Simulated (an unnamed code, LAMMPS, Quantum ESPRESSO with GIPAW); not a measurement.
# P6Ba2Sr2O19: predicting 31P and 137Ba parameters site by site

The model is a phosphate glass of 29 atoms, P6Ba2Sr2O19, relaxed by DFT.

```
P Ba Sr O
1.0
     7.94703    0.49409   -0.30347
     0.49409    8.16432    0.08372
    -0.30347    0.08372    6.96787
P Ba Sr O
6 2 2 19
Direct
  0.78645 0.69754 0.57904
  0.45140 0.46503 0.12345
  0.94186 0.26243 0.91569
  0.10783 0.86770 0.63224
  0.54042 0.98342 0.40263
  0.75631 0.60065 0.98753
  0.31501 0.41345 0.58822
  0.56054 0.02649 0.93441
  0.12497 0.85029 0.17436
  0.84718 0.25802 0.42870
  0.69649 0.03186 0.31286
  0.57153 0.61371 0.05352
  0.79090 0.20616 0.79572
  0.60816 0.80013 0.51962
  0.47667 0.09219 0.56298
  0.18577 0.89392 0.83194
  0.85432 0.42911 0.04880
  0.83589 0.74999 0.04444
  0.28318 0.56224 0.15668
  0.18826 0.71846 0.53016
  0.06829 0.01715 0.49530
  0.06171 0.33244 0.78622
  0.54636 0.38764 0.30889
  0.40634 0.94575 0.24815
  0.00809 0.15483 0.09214
  0.90454 0.81943 0.66854
  0.85636 0.57845 0.43921
  0.72798 0.59220 0.75596
  0.45180 0.35040 0.95227
```

Atoms are numbered through the whole cell, in this order.

```
atom  surroundings   further  mean bond (Å)  bridge angle (°)
  P1            Q3  next 3 P          1.561               135
  P2            Q1  next 1 P          1.574               132
  P3            Q1  next 1 P          1.585               133
  P4            Q1  next 1 P          1.576               135
  P5            Q1  next 1 P          1.567               135
  P6            Q3  next 3 P          1.558               133
 Ba7         Ba[6]         -          2.790                 -
 Ba8         Ba[7]         -          2.837                 -
```

Q: Estimate the NMR parameters of these atoms (PBE; GIPAW shieldings, PAW field gradients).

Shifts follow from reference lines fitted to measured solids with this functional and these files. 31P: δ = (280.8 − σ) / 1.327, zero at 85 % H3PO4, fitted to 6 measured sites in AlPO4, BPO4, CaHPO4·2H2O, GaPO4, Li3PO4 and NH4H2PO4, with a scatter of 0.93 ppm (standard error over the points kept). Those crystals were relaxed in atoms and cell by the unnamed code on the PAW set used for this model (soft_1). The σ that goes into the line is σ_iso plus the shape term of a spherical sample, 8.2 ppm here. Of the shifts, some of 31P (fitted from -29.55 to 10.8 ppm) lie beyond the fitted range, where the error can exceed the scatter.

σ_iso holds no macroscopic shape term. C_Q is for 137Ba.

```
atom  σ_iso (ppm)  span (ppm)  δ_iso (ppm)  C_Q (MHz)   η_Q
  P1        316.0       228.0        -32.8          -     -
  P2        286.0       181.6        -10.2          -     -
  P3        274.5       185.7         -1.5          -     -
  P4        284.5       198.2         -9.0          -     -
  P5        290.5       164.7        -13.6          -     -
  P6        312.6       209.3        -30.2          -     -
 Ba7         5304         315            -      111.2  0.05
 Ba8         5276         343            -      -92.6  0.30
```

The mean 31P shift falls with the number of bridging anions, by 11 ppm per bridge from Q1 to Q3, the order on which Qn assignments rest, though with so few atoms angles weigh in as well. The shares of structural units belong to this one small cell, cooled at 10 K/ps, and are not those of a real glass; strain and the lack of motion tend to raise C_Q of tetrahedral and modifier sites. Spin-orbit coupling is missing, which matters for the heavy atoms and their light neighbours. The k mesh (2×2×2, shifted) is coarse and was not converged for this cell.

Measured cost of this study's runs, whether or not they are used above (PBE, Ba2Sr2P6O19, 29 atoms, k-mesh 2×2×2), on shared hosts:

| program | run | cutoff | hardware | wall time |
| --- | --- | --- | --- | --- |
| unnamed code | SCF and fields at the nuclei | 420 eV | 4 threads of Arm Neoverse V1 | 17 s |

Each time is that of one step. Some steps read the files of earlier runs, which need not all be listed here.

[Logs are printed without paths, hosts, clocks, repeated set-up lines and the standing remarks that a program may print on its own settings, such as how far it seeks lower states.]

[Hosts, paths, dates, database ids (printed as entryN), source tags and the programs' standing remarks are cut or masked in the printed files.]

[Where a shifted k mesh is named, it is that of the shielding runs; field gradients and relaxations by the unnamed code can have run on the unshifted mesh.]

[This study's Quantum ESPRESSO runs used a patched development version (8.0dev).]
